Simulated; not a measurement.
# B on Ca(111): change of the work function, part 2 of 3

Aim: the work function of Ca(111) at several coverages of B (fcc site), and the dipole that each adsorbate carries.

Plane-wave DFT, PBE, built-in PAW.

So far, work function, upper face (eV): step 2 (the clean slab) 2.95; step 3 (37 atoms, coverage 0.111 ML, cell 3x3) 2.93; step 4 (17 atoms, coverage 0.25 ML, cell 2x2) 2.87.

### Step 5. The covered slab, k-mesh 5×5×1, coverage 0.5 ML

System of this step: Ca8B (B/Ca(111)). The cell holds 18 atoms: 16 Ca and 2 B. Cell: a = 7.891 Å, b = 7.891 Å, c = 28.736 Å, α = 90.0°, β = 90.0°, γ = 60.0°. Vacuum lies along c.

input.yaml

```yaml
crystal:
  lattice:
    - [7.891311678, 0.0, 0.0]
    - [3.945655839, 6.8340763824, 0.0]
    - [0.0, 0.0, 28.7360512305]
  atoms:
    - { symbol: Ca, position: [0.0, 0.0, 0.3131954327] }
    - { symbol: Ca, position: [0.1666666667, 0.1666666667, 0.4253059825] }
    - { symbol: Ca, position: [0.3333333333, 0.3333333333, 0.5356340962] }
    - { symbol: Ca, position: [0.0, 0.0, 0.643192597] }
    - { symbol: Ca, position: [0.0, 0.5, 0.3131954327] }
    - { symbol: Ca, position: [0.1666666667, 0.6666666667, 0.4253059825] }
    - { symbol: Ca, position: [0.3333333333, 0.8333333333, 0.5356340962] }
    - { symbol: Ca, position: [0.0, 0.5, 0.643192597] }
    - { symbol: Ca, position: [0.5, 0.0, 0.3131954327] }
    - { symbol: Ca, position: [0.6666666667, 0.1666666667, 0.4253059825] }
    - { symbol: Ca, position: [0.8333333333, 0.3333333333, 0.5356340962] }
    - { symbol: Ca, position: [0.5, 0.0, 0.643192597] }
    - { symbol: Ca, position: [0.5, 0.5, 0.3131954327] }
    - { symbol: Ca, position: [0.6666666667, 0.6666666667, 0.4253059825] }
    - { symbol: Ca, position: [0.8333333333, 0.8333333333, 0.5356340962] }
    - { symbol: Ca, position: [0.5, 0.5, 0.643192597] }
    - { symbol: B, position: [0.1666666667, 0.1666666667, 0.6868045673] }
    - { symbol: B, position: [0.6666666667, 0.1666666667, 0.6868045673] }
kpoints:
  mp_grid: { grid: [5, 5, 1] }
hamiltonian:
  xc: pbe
scf:
  occupations: { method: fermi_dirac, width: 0.1 }
  convergence: { dr2_threshold: 1.0e-08 }
efield:
  axis: 3
  dipole_correction: true
  ramp_position: 0.97
  ramp_width: 0.06
relax:
  f_tol: 0.02
  max_steps: 60
  constraints: [{ sites: [0, 1, 4, 5, 8, 9, 12, 13] }]
output:
  bader: true
  dos: { projected: true, e_range: [-8, 4] }
  write_potential: true
  write_density: true
  volumetric_format: npy
```

The run is started by

```console
$ dft run input.yaml --threads 4 --pin off --max-ram 12288MiB --backend cpu --events-out ev --progress --plain --runs-dir out
```

Run time: 12 min. Hardware: 4 threads of Arm Neoverse V1, shared host; peak memory 3.7 GiB; 46 min of CPU time.

The steps of the relaxation:

| step | energy less that of the first step (eV) | largest force component (eV/Å) |
| --- | --- | --- |
| 1 | 0.0000 | 0.4152 |
| 2 | -0.1110 | 0.2440 |
| 3 | -0.1637 | 0.1838 |
| 4 | -0.2150 | 0.1608 |
| 5 | -0.3044 | 0.3139 |
| 6 | -0.4920 | 0.5637 |
| 7 | -0.8158 | 0.8579 |
| 8 | -1.2931 | 1.1419 |
| 9 | -1.9080 | 1.3376 |
| 10 | -2.6031 | 1.3586 |
| 11 | -3.2642 | 1.1619 |
| 12 | -3.8471 | 0.7531 |
| 13 | -4.2566 | 0.2666 |
| 14 | -4.3976 | 0.1702 |
| 15 | -4.4439 | 0.0258 |
| 16 | -4.4464 | 0.0159 |

The run keeps the 4 symmetry operations that it works with, so distortions that break them were not tested.

The atoms that moved most (Å):

| atom | dx | dy | dz | length |
| --- | --- | --- | --- | --- |
| B18 | 0.000 | -0.067 | -2.654 | 2.655 |
| B17 | 0.000 | -0.067 | -2.654 | 2.655 |
| Ca3 | 0.000 | -0.108 | 0.172 | 0.203 |
| Ca11 | 0.000 | -0.108 | 0.172 | 0.203 |
| Ca16 | 0.000 | -0.154 | -0.027 | 0.156 |
| Ca8 | 0.000 | -0.154 | -0.027 | 0.156 |
| Ca7 | 0.000 | 0.070 | 0.088 | 0.112 |
| Ca15 | 0.000 | 0.070 | 0.088 | 0.112 |

The relaxed structure:

```cif
data_structure
_symmetry_space_group_name_H-M 'P 1'
_symmetry_Int_Tables_number 1
_cell_length_a 7.8913
_cell_length_b 7.8913
_cell_length_c 28.7361
_cell_angle_alpha 90.000
_cell_angle_beta 90.000
_cell_angle_gamma 60.000
_cell_volume 1549.73
loop_
_atom_site_label
_atom_site_type_symbol
_atom_site_fract_x
_atom_site_fract_y
_atom_site_fract_z
_atom_site_occupancy
Ca1 Ca 0.00000 0.00000 0.31320 1
Ca2 Ca 0.16667 0.16667 0.42531 1
Ca3 Ca 0.34127 0.31747 0.54162 1
Ca4 Ca 0.00287 0.99425 0.64140 1
Ca5 Ca 0.00000 0.50000 0.31320 1
Ca6 Ca 0.16667 0.66667 0.42531 1
Ca7 Ca 0.32823 0.84353 0.53870 1
Ca8 Ca 0.01123 0.47753 0.64226 1
Ca9 Ca 0.50000 0.00000 0.31320 1
Ca10 Ca 0.66667 0.16667 0.42531 1
Ca11 Ca 0.84127 0.31747 0.54162 1
Ca12 Ca 0.50287 0.99425 0.64140 1
Ca13 Ca 0.50000 0.50000 0.31320 1
Ca14 Ca 0.66667 0.66667 0.42531 1
Ca15 Ca 0.82823 0.84353 0.53870 1
Ca16 Ca 0.51123 0.47753 0.64226 1
B17 B 0.17160 0.15679 0.59443 1
B18 B 0.67160 0.15679 0.59443 1
```

The density of states has structure finer than the step of the table below, so its rows give means over 0.25 eV, whole bins alone (the curve runs from -8 to 0.66 eV). Peaks (eV: height): -1.890: 30.8, 0.000: 33.7, 0.090: 39.4, 0.210: 44.4, 0.300: 34.1, 0.360: 36.4, 0.630: 33.4.

Table of density of states by energy, zero at the Fermi level; means over each step:

| energy (eV) | density of states (states/eV a cell) |
| --- | --- |
| -6.25 | 0 |
| -6.00 | 1.31 |
| -5.75 | 6.64 |
| -5.50 | 3.39 |
| -5.25 | 4.82 |
| -5.00 | 0 |
| -4.75 | 0 |
| -4.50 | 0 |
| -4.25 | 0 |
| -4.00 | 0 |
| -3.75 | 0.0118 |
| -3.50 | 1.85 |
| -3.25 | 2.32 |
| -3.00 | 2.90 |
| -2.75 | 3.17 |
| -2.50 | 6.43 |
| -2.25 | 6.92 |
| -2.00 | 8.20 |
| -1.75 | 10.5 |
| -1.50 | 9.46 |
| -1.25 | 14.0 |
| -1.00 | 14.3 |
| -0.75 | 8.61 |
| -0.50 | 16.7 |
| -0.25 | 16.4 |
| 0.00 | 23.5 |
| 0.25 | 28.3 |
| 0.50 | 24.0 |

The relaxation took 16 steps and lowered the energy by 4.4 eV; the largest force on the free atoms ends at 0.016 eV/Å.

The covered face has 2.74 eV, -0.21 eV against the clean one; the bare back face has moved by +0.04 eV, a measure of how thin the slab is. The added atoms end 1.4 Å under the highest substrate atom on average, so this is no overlayer any more.

### Step 6. Adsorbate added, k-mesh 9×9×1, coverage 1 ML

System of this step: Ca4B (B/Ca(111)). The cell holds 5 atoms: 4 Ca and 1 B. Cell: a = 3.946 Å, b = 3.946 Å, c = 28.736 Å, α = 90.0°, β = 90.0°, γ = 60.0°. Vacuum lies along c.

input.yaml, the sections that differ from step 5:

```yaml
crystal:
  lattice:
    - [3.945655839, 0.0, 0.0]
    - [1.9728279195, 3.4170381912, 0.0]
    - [0.0, 0.0, 28.7360512305]
  atoms:
    - { symbol: Ca, position: [0.0, 0.0, 0.3131954327] }
    - { symbol: Ca, position: [0.3333333333, 0.3333333333, 0.4253059825] }
    - { symbol: Ca, position: [0.6666666667, 0.6666666667, 0.5356340962] }
    - { symbol: Ca, position: [0.0, 0.0, 0.643192597] }
    - { symbol: B, position: [0.3333333333, 0.3333333333, 0.6868045673] }
kpoints:
  mp_grid: { grid: [9, 9, 1] }
relax:
  f_tol: 0.02
  max_steps: 60
  constraints: [{ sites: [0, 1] }]
output:
  bader: true
  write_potential: true
  write_density: true
  volumetric_format: npy
# hamiltonian, scf, efield: as in step 5
```

The job ended after 16 s (4 threads; peak memory 0.63 GiB).

Step by step:

| step | energy less that of the first step (eV) | largest force component (eV/Å) |
| --- | --- | --- |
| 1 | 0.0000 | 0.1446 |
| 2 | -0.0060 | 0.0412 |
| 3 | -0.0074 | 0.0165 |
| 4 | -0.0076 | 0.0016 |

The run keeps the 6 symmetry operations that it works with, so distortions that break them were not tested.

The atoms that moved most (Å):

| atom | dx | dy | dz | length |
| --- | --- | --- | --- | --- |
| Ca4 | 0.000 | 0.000 | 0.124 | 0.124 |
| B5 | 0.000 | 0.000 | 0.117 | 0.117 |
| Ca3 | 0.000 | 0.000 | -0.013 | 0.013 |

The relaxed structure:

```cif
data_structure
_symmetry_space_group_name_H-M 'P 1'
_symmetry_Int_Tables_number 1
_cell_length_a 3.9457
_cell_length_b 3.9457
_cell_length_c 28.7361
_cell_angle_alpha 90.000
_cell_angle_beta 90.000
_cell_angle_gamma 60.000
_cell_volume 387.43
loop_
_atom_site_label
_atom_site_type_symbol
_atom_site_fract_x
_atom_site_fract_y
_atom_site_fract_z
_atom_site_occupancy
Ca1 Ca 0.00000 0.00000 0.31320 1
Ca2 Ca 0.33333 0.33333 0.42531 1
Ca3 Ca 0.66667 0.66667 0.53519 1
Ca4 Ca 0.00000 0.00000 0.64752 1
B5 B 0.33333 0.33333 0.69086 1
```

Running mean over 3.222 Å of the planar mean; the ramp of the sawtooth is left out. The electron's electrostatic potential energy less the Fermi level by z:

| z (Å) | electron's electrostatic potential energy less the Fermi level (eV) |
| --- | --- |
| 4 | 2.96 |
| 5 | 2.92 |
| 6 | 2.62 |
| 7 | 1.03 |
| 8 | -2.31 |
| 9 | -3.05 |
| 10 | -2.88 |
| 11 | -2.81 |
| 12 | -2.81 |
| 13 | -2.88 |
| 14 | -3.02 |
| 15 | -2.87 |
| 16 | -2.82 |
| 17 | -2.56 |
| 18 | -2.71 |
| 19 | -3.51 |
| 20 | -1.36 |
| 21 | 2.31 |
| 22 | 4.81 |
| 23 | 5.25 |
| 24 | 5.28 |
| 25 | 5.29 |

The relaxation took 4 steps and lowered the energy by 0.0076 eV; the largest force on the free atoms ends at 0.0016 eV/Å.

The covered face has 5.29 eV, +2.33 eV against the clean one; the bare back face has moved by -0.02 eV, a measure of how thin the slab is.

### Step 7. Work function against coverage

This step: plane-wave DFT, PBE, built-in PAW; work function against coverage.

The runs are now put side by side.

Numbers from this step:

| Item | Value |
| --- | --- |
| work function of the clean face | 2.954 eV |
| largest change of the work function | 2.333 eV |

Table of work function of the covered face by coverage:

| coverage (adsorbates/nm²) | work function of the covered face (eV) |
| --- | --- |
| 0.00 | 2.95 |
| 0.82 | 2.93 |
| 1.85 | 2.87 |
| 3.71 | 2.74 |
| 7.42 | 5.29 |

The dipole per adsorbate comes from the change of the cell's dipole. Coverage, by row:

| coverage (1/nm²) | coverage (ML) | work function (eV) | change (eV) | dipole per adsorbate, positive end outwards (debye) | mean height of the added atoms over the highest substrate atom (Å) |
| --- | --- | --- | --- | --- | --- |
| 0.824 | 0.1111 | 2.927 | -0.02677 | 0.11 | -1.442 |
| 1.854 | 0.25 | 2.874 | -0.08 | 0.14 | -1.469 |
| 3.709 | 0.5 | 2.742 | -0.2116 | 0.177 | -1.374 |
| 7.417 | 1 | 5.287 | 2.333 | -0.841 | 1.245 |

### Step 8. The slab at 0.25 ML, atoms frozen

This step: plane-wave DFT, PBE, built-in PAW.

System of this step: Ca16B (B/Ca(111)). The cell holds 17 atoms: 16 Ca and 1 B. Its edges and angles: a = 7.891 Å, b = 7.891 Å, c = 28.736 Å, α = 90.0°, β = 90.0°, γ = 60.0°. Vacuum lies along c.

To see where the charge goes, the covered slab, the bare substrate and the adsorbate layer are each run at the same frozen positions and on the same grid.

input.yaml

```yaml
crystal:
  lattice:
    - [7.891311678, 0.0, 0.0]
    - [3.945655839, 6.8340763824, 0.0]
    - [0.0, 0.0, 28.7360512305]
  atoms:
    - { symbol: Ca, position: [0.0, 0.0, 0.3131954327] }
    - { symbol: Ca, position: [0.1666666667, 0.1666666667, 0.4253059825] }
    - { symbol: Ca, position: [0.3271629477, 0.3271629477, 0.5391196398] }
    - { symbol: Ca, position: [0.004212366, 0.004212366, 0.6417657891] }
    - { symbol: Ca, position: [0.0, 0.5, 0.3131954327] }
    - { symbol: Ca, position: [0.1666666667, 0.6666666667, 0.4253059825] }
    - { symbol: Ca, position: [0.3271629477, 0.8456741046, 0.5391196398] }
    - { symbol: Ca, position: [0.004212366, 0.4915752681, 0.6417657891] }
    - { symbol: Ca, position: [0.5, 0.0, 0.3131954327] }
    - { symbol: Ca, position: [0.6666666667, 0.1666666667, 0.4253059825] }
    - { symbol: Ca, position: [0.8456741046, 0.3271629477, 0.5391196398] }
    - { symbol: Ca, position: [0.4915752681, 0.004212366, 0.6417657891] }
    - { symbol: Ca, position: [0.5, 0.5, 0.3131954327] }
    - { symbol: Ca, position: [0.6666666667, 0.6666666667, 0.4253059825] }
    - { symbol: Ca, position: [0.8333333333, 0.8333333333, 0.5345052546] }
    - { symbol: Ca, position: [0.5, 0.5, 0.6449712677] }
    - { symbol: B, position: [0.1666666667, 0.1666666667, 0.5938460503] }
kpoints:
  mp_grid: { grid: [5, 5, 1] }
hamiltonian:
  xc: pbe
scf:
  occupations: { method: fermi_dirac, width: 0.1 }
  convergence: { dr2_threshold: 1.0e-08 }
efield:
  axis: 3
  dipole_correction: true
  ramp_position: 0.97
  ramp_width: 0.06
output:
  write_potential: true
  write_density: true
  volumetric_format: npy
```

Run time: 33 s. Hardware: 4 threads; peak memory 3.1 GiB.

Numbers from this step:

```yaml
energy_at_zero_smearing: -29221.9251 eV
work_function_upper_face: 2.874 eV
work_function_lower_face: 3.006 eV
dipole_along_the_normal: 0.03937 e·Å
step_between_the_vacuum_levels: -0.1321 eV
```

The work function of the upper face is 2.87 eV.

### Step 9. The substrate of the 0.25 ML cell alone

System of this step: B/Ca(111), substrate alone, atoms held. The cell holds 16 atoms: 16 Ca. Its edges and angles: a = 7.891 Å, b = 7.891 Å, c = 28.736 Å, α = 90.0°, β = 90.0°, γ = 60.0°. Vacuum lies along c.

The second part, atoms unmoved.

Changes to input.yaml since step 8:

```diff
@@ -22,3 +22,2 @@
     - { symbol: Ca, position: [0.5, 0.5, 0.6449712677] }
-    - { symbol: B, position: [0.1666666667, 0.1666666667, 0.5938460503] }
 kpoints:
```

Wall time 44 s (4 threads); peak memory 3.4 GiB.

This step gave:

```yaml
energy_at_zero_smearing: -29066.5738 eV
work_function_upper_face: 2.938 eV
work_function_lower_face: 3.000 eV
dipole_along_the_normal: 0.01846 e·Å
step_between_the_vacuum_levels: -0.06193 eV
```

The work function of the upper face is 2.94 eV.

### Step 10. The adsorbate layer of the 0.25 ML cell alone

System of this step: B/Ca(111), adsorbate layer alone, atoms held. The cell holds 1 atom: 1 B. Cell: a = 7.891 Å, b = 7.891 Å, c = 28.736 Å, α = 90.0°, β = 90.0°, γ = 60.0°. Vacuum lies along c.

The third part; a free layer of atoms may carry a moment, so spin is on.

input.yaml, the sections that differ from step 9:

```yaml
crystal:
  lattice:
    - [7.891311678, 0.0, 0.0]
    - [3.945655839, 6.8340763824, 0.0]
    - [0.0, 0.0, 28.7360512305]
  atoms:
    - { symbol: B, position: [0.1666666667, 0.1666666667, 0.5938460503], spin: 1.0 }
magnetization:
  spin_polarized: true
# kpoints, hamiltonian, scf, efield, output: as in step 9
```

Wall time 12 s (4 threads); peak memory 1.3 GiB; 44 s of CPU time.

This step gave:

* energy at zero smearing: -149.6074 eV
* total moment: 0.9989 μB
* site moments: 0.9933 μB
* work function, upper face: 4.035 eV
* dipole along the normal: -5.11e-7 e·Å

Site moment by atom:

| atom | site moment (μB) |
| --- | --- |
| B1 | 0.993 |

The free layer carries a moment of 1.0 μB a cell.

### Step 11. Where the charge went at 0.25 ML

This step: plane-wave DFT, PBE, built-in PAW; density difference on adsorption.

The densities of the parts are taken from that of the whole and averaged over planes; the first moment of what is left gives the step in the potential.

Numbers from this step:

| Item | Value |
| --- | --- |
| largest charge moved | 0.001872 e/Å² |
| potential step from the moved charge | -0.07004 eV |

The electron density difference oscillates, so the rows of the table below give means over windows of 1 Å about each position, cut where the curve ends. Its maxima inside the range that stand out by 2 % of the span (Å: e/Å³): 10.5: 1.1e-4, 13.1: 2.4e-4, 16.4: 0.00249, 17.7: 0.00338, 21.4: 1.1e-4. Its minima: 11.6: -9.4e-5, 14.5: -0.00142, 17.1: -0.00180, 19.4: -0.00187.

Planar mean, whole system less its parts. Electron density difference against z; means over each step:

| z (Å) | electron density difference (e/Å³) |
| --- | --- |
| 4 | 3.0e-7 |
| 5 | 2.5e-6 |
| 6 | 1.2e-5 |
| 7 | 2.2e-5 |
| 8 | -2.6e-5 |
| 9 | -5.5e-5 |
| 10 | 4.3e-5 |
| 11 | 2.8e-5 |
| 12 | -6.9e-5 |
| 13 | 1.6e-4 |
| 14 | -7.1e-4 |
| 15 | -8.5e-4 |
| 16 | 0.00108 |
| 17 | 2.6e-4 |
| 18 | 0.00196 |
| 19 | -8.8e-4 |
| 20 | -0.00110 |
| 21 | 7.0e-6 |
| 22 | 7.3e-5 |
| 23 | 2.3e-5 |
| 24 | 5.3e-6 |
| 25 | 1.0e-6 |
| 26 | 1.9e-7 |

[end of part 2 of 3]

[Logs are printed without paths, hosts, clocks, repeated set-up lines and the standing remarks that a program may print on its own settings, such as how far it seeks lower states.]

[Hosts, paths, dates, database ids (printed as entryN), source tags and the programs' standing remarks are cut or masked in the printed files.]

[Maps of the electrostatic potential energy from the program leave out the sawtooth potential of an applied field or a dipole correction, so their vacuum need not be flat; planar profiles and work functions include it.]

[The density of states shown here was stored with 400 of the rows of the run's finer table, so its peaks can read low, often by over a quarter, or be missed, and its means over a window can be off by a tenth or more.]
